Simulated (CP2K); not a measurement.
**Inner-shell spectrum of 2-mercaptopyridine**

Where do the core excitations of 2-mercaptopyridine lie (S L₂,₃ edge), and which settings decide that?

Program: CP2K 2026.2. Level of theory: linear-response TDDFT with core-valence separation, all-electron GAPW. Results are calculated unless marked as measured.

## Step 1: The starting structure

Bond lengths: S1–C2 1.772 Å, C2–C3 1.388 Å, C3–C4 1.392 Å, C4–C5 1.390 Å, C5–C6 1.385 Å, C2–N7 1.351 Å, C6–N7 1.351 Å, S1–H8 1.340 Å, C3–H9 1.085 Å, C4–H10 1.086 Å, C5–H11 1.084 Å, C6–H12 1.086 Å. Angles: S1–C2–C3 120.6°, S1–C2–N7 116.1°, C3–C2–N7 123.2°, C2–S1–H8 93.8°, C2–C3–C4 118.5°, C2–C3–H9 121.0°, C4–C3–H9 120.4°, C3–C4–C5 119.3°, C3–C4–H10 120.3°, C5–C4–H10 120.4°, C4–C5–C6 118.2°, C4–C5–H11 121.1°, C6–C5–H11 120.7°, C5–C6–N7 123.9°.

## Step 2: Geometry

The start structure is a rough guess, built from the bonding pattern.

Contents of run.inp:

```
&GLOBAL
  PROJECT mol
  RUN_TYPE GEO_OPT
  PRINT_LEVEL LOW
  PREFERRED_DIAG_LIBRARY SCALAPACK
&END GLOBAL
&MOTION
  &GEO_OPT
    OPTIMIZER BFGS
    MAX_ITER 60
    MAX_FORCE 6.0E-4
    MAX_DR 6.0E-3
    RMS_DR 3.0E-3
  &END GEO_OPT
&END MOTION
&FORCE_EVAL
  &DFT
    BASIS_SET_FILE_NAME BASIS_MOLOPT_UZH
    POTENTIAL_FILE_NAME POTENTIAL_UZH
    CHARGE 0
    &MGRID
      CUTOFF 320
      REL_CUTOFF 40
    &END MGRID
    &SCF
      EPS_SCF 1.0E-6
      MAX_SCF 60
    &END SCF
    &XC
      &XC_FUNCTIONAL PBE
      &END XC_FUNCTIONAL
    &END XC
  &END DFT
  &SUBSYS
    &CELL
      ABC 13 13 13
      PERIODIC XYZ
    &END CELL
    &TOPOLOGY
      &CENTER_COORDINATES
      &END CENTER_COORDINATES
    &END TOPOLOGY
    &COORD
      S     2.836300    0.103000   -0.594000
      C     1.104400    0.026200   -0.227700
      C     0.302100    1.151500   -0.361500
      C    -1.053200    1.041500   -0.061800
      C    -1.558800   -0.182600    0.359400
      C    -0.683200   -1.250800    0.463700
      N     0.635500   -1.173800    0.179900
      H     3.046600   -1.186800   -0.298800
      H     0.716600    2.098000   -0.691900
      H    -1.707100    1.903800   -0.156500
      H    -2.609200   -0.302200    0.600700
      H    -1.029800   -2.227900    0.788500
    &END COORD
    &KIND S
      BASIS_SET TZV2P-MOLOPT-PBE-GTH-q6
      POTENTIAL GTH-PBE-q6
    &END KIND
    &KIND C
      BASIS_SET TZV2P-MOLOPT-PBE-GTH-q4
      POTENTIAL GTH-PBE-q4
    &END KIND
    &KIND N
      BASIS_SET TZV2P-MOLOPT-PBE-GTH-q5
      POTENTIAL GTH-PBE-q5
    &END KIND
    &KIND H
      BASIS_SET TZV2P-MOLOPT-PBE-GTH-q1
      POTENTIAL GTH-PBE-q1
    &END KIND
  &END SUBSYS
&END FORCE_EVAL
```

Run with:

```bash
OMP_NUM_THREADS=2 cp2k.psmp -i run.inp -o run.out
```

Numbers of over 12 decimals in the logs are rounded to 6 here.

Output:

```text
 [... set-up and first SCF ...]
    20 DIIS/Diag.  0.49E-06    1.4     0.00000045       -51.5458524075 -9.45E-13
  *** SCF run converged in    20 steps ***
  Electronic density on regular grids:        -36.0000000001       -0.0000000001
  Core density on regular grids:               35.9999999972       -0.0000000028
  Total charge density on r-space grids:       -0.0000000030
  Total charge density g-space grids:          -0.0000000030
  Overlap energy of the core charge distribution:               2.72815e-06
[...]
Total charge density on r-space grids:       -0.0000000026
  Total charge density g-space grids:          -0.0000000026
  Overlap energy of the core charge distribution:               2.35505e-06
  Self energy of the core charge distribution:               -122.710546
  Core Hamiltonian energy:                                     35.895035
  Hartree energy:                                              50.474095
  Exchange-correlation energy:                                -15.205340
  Total energy:                                               -51.546754
 ENERGY| Total FORCE_EVAL ( QS ) energy [hartree]            -51.546754
```

Wall time 5.6 min (2 threads of Arm Neoverse V1, shared host); peak memory 1.2 GiB.

The optimisation converged. Bond lengths (Å): S1–C2 1.771, C2–C3 1.408, C2–N7 1.343, C3–C4 1.391, C4–C5 1.399, C5–C6 1.395, C6–N7 1.346, S–H 1.352, C–H 1.089 to 1.093.

## Step 3: S L₂,₃ edge, PBEh(45%), aug-cc-pVDZ

One atom of each bonding pattern is excited: S1 (bonded to C and H).

Contents of run.inp:

```
&GLOBAL
  PROJECT mol
  RUN_TYPE ENERGY
  PRINT_LEVEL LOW
  PREFERRED_DIAG_LIBRARY SCALAPACK
&END GLOBAL
&FORCE_EVAL
  &DFT
    BASIS_SET_FILE_NAME EMSL_BASIS_SETS
    POTENTIAL_FILE_NAME POTENTIAL
    AUTO_BASIS RI_XAS MEDIUM
    CHARGE 0
    &MGRID
      CUTOFF 300
      REL_CUTOFF 50
      NGRIDS 5
    &END MGRID
    &QS
      METHOD GAPW
    &END QS
    &POISSON
      PERIODIC NONE
      PSOLVER WAVELET
    &END POISSON
    &SCF
      SCF_GUESS ATOMIC
      EPS_SCF 1.0E-07
      MAX_SCF 60
    &END SCF
    &RELATIVISTIC
      METHOD ZORA
      ZORA_TYPE MP
      TRANSFORMATION ATOM
    &END RELATIVISTIC
    &XC
      &XC_FUNCTIONAL
        &HYB_GGA_XC_PBEH
          _BETA 0.45
        &END HYB_GGA_XC_PBEH
      &END XC_FUNCTIONAL
      &HF
        FRACTION 0.45
        &MEMORY
          MAX_MEMORY 4800
        &END MEMORY
      &END HF
    &END XC
    &XAS_TDP
      &DONOR_STATES
        DEFINE_EXCITED BY_INDEX
        ATOM_LIST 1
        STATE_TYPES 2p
        N_SEARCH 11
        LOCALIZE
      &END DONOR_STATES
      TAMM_DANCOFF T
      N_EXCITED 16
      EXCITATIONS RCS_SINGLET
      EXCITATIONS RCS_TRIPLET
      SOC
      GRID S 150 200
      &KERNEL
        RI_REGION 3
        &XC_FUNCTIONAL
          &HYB_GGA_XC_PBEH
            _BETA 0.45
          &END HYB_GGA_XC_PBEH
        &END XC_FUNCTIONAL
        &EXACT_EXCHANGE
          FRACTION 0.45
        &END EXACT_EXCHANGE
      &END KERNEL
    &END XAS_TDP
    &LOCALIZE
    &END LOCALIZE
  &END DFT
  &SUBSYS
    &CELL
      ABC 14 14 14
      PERIODIC NONE
    &END CELL
    &TOPOLOGY
      &CENTER_COORDINATES
      &END CENTER_COORDINATES
    &END TOPOLOGY
    &COORD
      S     2.829287    0.138714   -0.600431
      C     1.103797    0.012752   -0.221268
      C     0.290783    1.150539   -0.381442
      C    -1.062925    1.037255   -0.081323
      C    -1.563386   -0.190189    0.365774
      C    -0.672006   -1.256203    0.489977
      N     0.641102   -1.173329    0.206755
      H     3.073994   -1.153694   -0.289708
      H     0.714271    2.090767   -0.733082
      H    -1.721594    1.897921   -0.197331
      H    -2.616564   -0.319660    0.609329
      H    -1.016760   -2.234873    0.832749
    &END COORD
    &KIND S
      BASIS_SET aug-cc-pVDZ
      POTENTIAL ALL
    &END KIND
    &KIND C
      BASIS_SET aug-cc-pVDZ
      POTENTIAL ALL
    &END KIND
    &KIND N
      BASIS_SET aug-cc-pVDZ
      POTENTIAL ALL
    &END KIND
    &KIND H
      BASIS_SET aug-cc-pVDZ
      POTENTIAL ALL
    &END KIND
  &END SUBSYS
&END FORCE_EVAL
```

Output:

```text
[banner, memory and clock lines left out]
 [... set-up lines ...]
 [... banner ...]
 TOTAL NUMBERS AND MAXIMUM NUMBERS
  Total number of            - Atomic kinds:                                   4
                             - Atoms:                                         12
                             - Shell sets:                                    81
                             - Shells:                                        90
                             - Primitive Cartesian functions:                161
                             - Cartesian basis functions:                    224
                             - Spherical basis functions:                    210
  Maximum angular momentum of the orbital basis functions:                     2
 SCF PARAMETERS         Density guess:                                    ATOMIC
                        max_scf:                                              60
                        max_scf_history:                                       0
                        max_diis:                                              4
                        eps_scf:                                        1.00E-07
                        eps_scf_history:                                0.00E+00
                        eps_diis:                                       1.00E-01
                        eps_eigval:                                     1.00E-05
                        level_shift [a.u.]:                             0.000000
                        Mixing method:                           DIRECT_P_MIXING
                        No outer SCF
 Extrapolation method: initial_guess
 Number of electrons:                                                         58
 Number of occupied orbitals:                                                 29
 Number of molecular orbitals:                                                29
 Number of orbital functions:                                                210
 Number of independent orbital functions:                                    210
 SCF WAVEFUNCTION OPTIMIZATION
  Step     Update method      Time    Convergence         Total energy    Change
     1 P_Mix/Diag. 0.40E+00   25.8     2.19919144      -649.9291840001 -6.50E+02
     2 P_Mix/Diag. 0.40E+00    4.4     1.30455262      -648.8352002131  1.09E+00
     3 P_Mix/Diag. 0.40E+00    4.3     0.78025828      -648.3317692407  5.03E-01
     4 P_Mix/Diag. 0.40E+00    4.4     0.46240416      -648.0874419036  2.44E-01
     5 P_Mix/Diag. 0.40E+00    4.2     0.27259340      -647.9622903445  1.25E-01
     6 P_Mix/Diag. 0.40E+00    4.2     0.16366901      -647.8951690908  6.71E-02
     7 P_Mix/Diag. 0.40E+00    4.2     0.10364079      -647.8578691704  3.73E-02
     8 P_Mix/Diag. 0.40E+00    4.2     0.06559393      -647.8366042302  2.13E-02
     9 DIIS/Diag.  0.12E-02    4.3     0.04797323      -647.8242663981  1.23E-02
    10 DIIS/Diag.  0.12E-03    4.2     0.00018913      -647.8064148554  1.79E-02
    11 DIIS/Diag.  0.46E-04    4.2     0.00020285      -647.8064148963 -4.09E-08
    12 DIIS/Diag.  0.24E-04    4.2     0.00009097      -647.8064149050 -8.76E-09
    13 DIIS/Diag.  0.47E-05    4.2     0.00001438      -647.8064149070 -1.94E-09
    14 DIIS/Diag.  0.26E-05    4.2     0.00000709      -647.8064149070 -7.29E-11
    15 DIIS/Diag.  0.18E-05    4.2     0.00000293      -647.8064149071 -1.33E-11
    16 DIIS/Diag.  0.77E-06    4.1     0.00000054      -647.8064149071 -3.87E-12
    17 DIIS/Diag.  0.15E-06    4.1     0.00000053      -647.8064149071 -1.82E-12
    18 DIIS/Diag.  0.11E-06    4.3     0.00000012      -647.8064149071  5.68E-13
    19 DIIS/Diag.  0.39E-07    4.2     0.00000002      -647.8064149071 -5.68E-13
  *** SCF run converged in    19 steps ***
  Electronic density on regular grids:        -39.8850138973       18.1149861027
  Core density on regular grids:               58.0000000000       -0.0000000000
  Hard and soft densities (Lebedev):         -265.2942664711     -247.1792805979
  Total Rho_soft + Rho1_hard - Rho1_soft      -57.9999997705
  Total charge density (r-space):               0.0000002295
  Total Rho_soft + Rho0_soft (g-space):         0.0000003370
  Overlap energy of the core charge distribution:               9.12406e-06
  Self energy of the core charge distribution:               -372.359172
  Core Hamiltonian energy:                                   -271.868711
  Hartree energy:                                             124.521868
  Exchange-correlation energy:                                -10.949555
  Hartree-Fock Exchange energy:                               -26.675352
  GAPW| Exc from hard and soft atomic rho1:                   -23.542842
  GAPW| local Eh = 1 center integrals:                        -66.932660
  Total energy:                                              -647.806415
  !===========================================================================!
  !                              XAS TDP                                      !
  !    Starting TDDFPT driven X-rays absorption spectroscopy calculations     !
  !===========================================================================!
  # Create and initialize the XAS_TDP environment
 LOCALIZE| The spread relative to a set of orbitals is computed
 LOCALIZE| Orbitals to be localized: Those with index between          1 and       11
 LOCALIZE| Spread defined by the Berry phase operator
 LOCALIZE| Optimal unitary transformation generated by Jacobi algorithm
  XAS_TDP| Reference calculation: Restricted Closed-Shell Kohn-Sham
  XAS_TDP| Tamm-Dancoff Approximation (TDA): On
  XAS_TDP| Transition Dipole Representation: VELOCITY
  XAS_TDP| EPS_PGF_XAS: 1.0E-05 (= EPS_PGF_ORB)
  XAS_TDP| EPS_FILTER: 1.0E-10
  XAS_TDP| Radial Grid(s) Info: Kind,  na,  nr
                                   S, 150, 200
  XAS_TDP| RI Region's Radius:  3.00 Ang
  XAS_TDP| XC Kernel Functional(s) used for the kernel:
 [... set-up lines ...]
  XAS_TDP| Exact Exchange Kernel: Yes
  EXACT_EXCHANGE| Scale: 0.450
  EXACT_EXCHANGE| Potential : Coulomb
  EXACT_EXCHANGE| EPS_SCREENING: 1.0E-08
  XAS_TDP| Overlap matrix occupation:  1.00
  # Localizing core orbitals for better identification
    Spread Functional     sum_in -w_i ln(|z_in|^2)    sum_in w_i(1-|z_in|^2)
                          sum_in w_i(1-|z_in|^2)/n
    Initial Spread (Berry) :                 1.6020413487        1.5988985044
                                             0.1453544095
    Localization by iterative Jacobi rotation
    Localization  for spin   1 converged in   2467 iterations
    Spread Functional     sum_in -w_i ln(|z_in|^2)    sum_in w_i(1-|z_in|^2)
                          sum_in w_i(1-|z_in|^2)/n
    Total Spread (Berry) :                   1.3710074433        1.3690089638
                                             0.1244553603
  # Diagonalize localized MOs wrt the KS matrix in the subspace of each excited
    atom for better donor state identification.
  # Assign the relevant subset of the   11  lowest energy MOs to excited atoms
                    Associated    Associated        Distance to   MO spread (Ang^2)
  Spin  MO index    atom index     atom kind    MO center (Ang)   -w_i ln(|z_ij|^2)
     1         1             1             S          3.840E-06           3.556E-03
     1         8             1             S          2.082E-03           7.635E-02
     1         9             1             S          1.412E-04           6.827E-02
     1        10             1             S          1.905E-03           6.819E-02
     1        11             1             S          3.897E-05           6.806E-02
  # Integrating the xc kernel on the atomic grids ...
      Excited atom, natoms in RI_REGION:
                 1                    6
  # Computing the RI 3-center Coulomb integrals ...
  # Computing the RI 3-center Exchange integrals for batch    1(/   1) of 1 atoms of kind: S
  # Start of calculations for donor state of type 2p for atom   1 of kind S
    The following localized MO(s) have been associated with the donor state(s)
    based on the overlap with the components of a minimal STO basis:
                                             Spin   MO index     overlap(sum)
                                                1          9          1.63139
                                                1         10          1.39364
                                                1         11          1.39254
    The next best overlap for spin 1 is 0.00817 for MO with index    8
    Mulliken population analysis retricted to the associated MO(s) yields:
                                                  Spin  MO index     charge
                                                     1         9      1.001
                                                     1        10      1.001
                                                     1        11      1.000
    Calculations done:
    First singlet XAS excitation energy (eV):                163.878573
    First triplet XAS excitation energy (eV):                163.675071
    First SOC XAS excitation energy (eV):                    163.321318
  !===========================================================================!
  !     End of TDDFPT driven X-rays absorption spectroscopy calculations      !
  !===========================================================================!
 ENERGY| Total FORCE_EVAL ( QS ) energy [hartree]           -647.806415
```

Elapsed: 1.9 min, on 2 threads; peak memory 2.5 GiB.

210 basis functions. The leading line of an atom is its first one with 35 % of the strongest within 2.5 eV of its lowest line over the strength cut. The first lines with a strength over 0.0003, states within 0.01 eV together:

```tsv
atom	energy (eV)	states	strength, one atom
S1 (bonded to C and H)	163.49	1	0.0017
	163.76	1	0.0014
	164.57	1	0.0013
	164.73	1	0.0003
	164.84	4	0.0005
	164.90	1	0.0036
	165.11	1	0.0016
```

Broadened with Gaussians of full width 0.5 eV, alike atoms added (oscillator strength per eV; rows of zeros left out):

```tsv
E (eV)	sum
163.25	0.002
163.50	0.004
163.75	0.004
164.00	0.002
164.25	0.001
164.50	0.004
164.75	0.010
165.00	0.017
165.25	0.019
165.50	0.009
165.75	0.002
166.00	0.005
166.25	0.013
166.50	0.012
166.75	0.004
167.00	0.004
167.25	0.004
167.50	0.004
167.75	0.004
168.00	0.005
168.25	0.007
168.50	0.008
168.75	0.006
169.00	0.006
169.25	0.004
169.50	0.004
169.75	0.003
170.00	0.002
```

## Step 4: GW2X correction, S L₂,₃ edge

Changed: GW2X switched on. The orbitals of the earlier run with this functional and basis are copied in, so most of the SCF is skipped.

run.inp, as its differences from that of step 3:

```diff
@@ -25,3 +25,3 @@
     &SCF
-      SCF_GUESS ATOMIC
+      SCF_GUESS RESTART
       EPS_SCF 1.0E-07
@@ -72,2 +72,4 @@
       &END KERNEL
+      &GW2X
+      &END GW2X
     &END XAS_TDP
```

Output:

```text
 [... SCF ...]
 Total energy:                                              -647.806415
 [...]
  # Start of calculations for donor state of type 2p for atom   1 of kind S
    The following localized MO(s) have been associated with the donor state(s)
    based on the overlap with the components of a minimal STO basis:
                                             Spin   MO index     overlap(sum)
                                                1          9          1.63139
                                                1         10          1.39364
                                                1         11          1.39254
    The next best overlap for spin 1 is 0.00817 for MO with index    8
    Mulliken population analysis retricted to the associated MO(s) yields:
                                                  Spin  MO index     charge
                                                     1         9      1.001
                                                     1        10      1.001
                                                     1        11      1.000
    - GW2X correction for donor MO with spin  1 and MO index    9:
                             iteration                convergence (eV)
                                     1                        8.855880
                                     2                        0.963704
                                     3                        0.005225
      Final GW2X shift for this donor MO (eV):   3.388011
    - GW2X correction for donor MO with spin  1 and MO index   10:
                             iteration                convergence (eV)
                                     1                        8.876048
[...]
Final GW2X shift for this donor MO (eV):   3.423972
    - GW2X correction for donor MO with spin  1 and MO index   11:
                             iteration                convergence (eV)
[...]
2                        0.985891
                                     3                        0.005485
      Final GW2X shift for this donor MO (eV):   3.447011
    Calculations done:
    First singlet XAS excitation energy (eV):                167.325583
    First triplet XAS excitation energy (eV):                167.063261
    First SOC XAS excitation energy (eV):                    166.726860
    Ionization potentials for XPS (GW2X + SOC):              172.194043
                                                             171.132057
                                                             171.027482
  !===========================================================================!
  !     End of TDDFPT driven X-rays absorption spectroscopy calculations      !
  !===========================================================================!
 ENERGY| Total FORCE_EVAL ( QS ) energy [hartree]           -645.917226
```

Elapsed: 39 s, on 2 threads; peak memory 2.6 GiB.

The closing ENERGY line (-645.917 Ha) differs from the SCF total energy (-647.806 Ha); it is printed after the GW2X step and isn't used here.

The lowest line over the strength cut lies at 166.92 eV, against 163.49 eV (PBEh(45%), aug-cc-pVDZ).

Core ionisation energies at this level: S1 171.03/171.13/172.19 eV; the 2p½ level lies 1.11 eV above the 2p3/2 pair.

(Continued in part 2 of 2.)

[Banner, clock and machine lines of the logs are left out without a mark of their own.]

[Logs are printed without paths, hosts, clocks, repeated set-up lines and the standing remarks that a program may print on its own settings, such as how far it seeks lower states.]

[Hosts, paths, dates, database ids (printed as entryN), source tags and the programs' standing remarks are cut or masked in the printed files.]
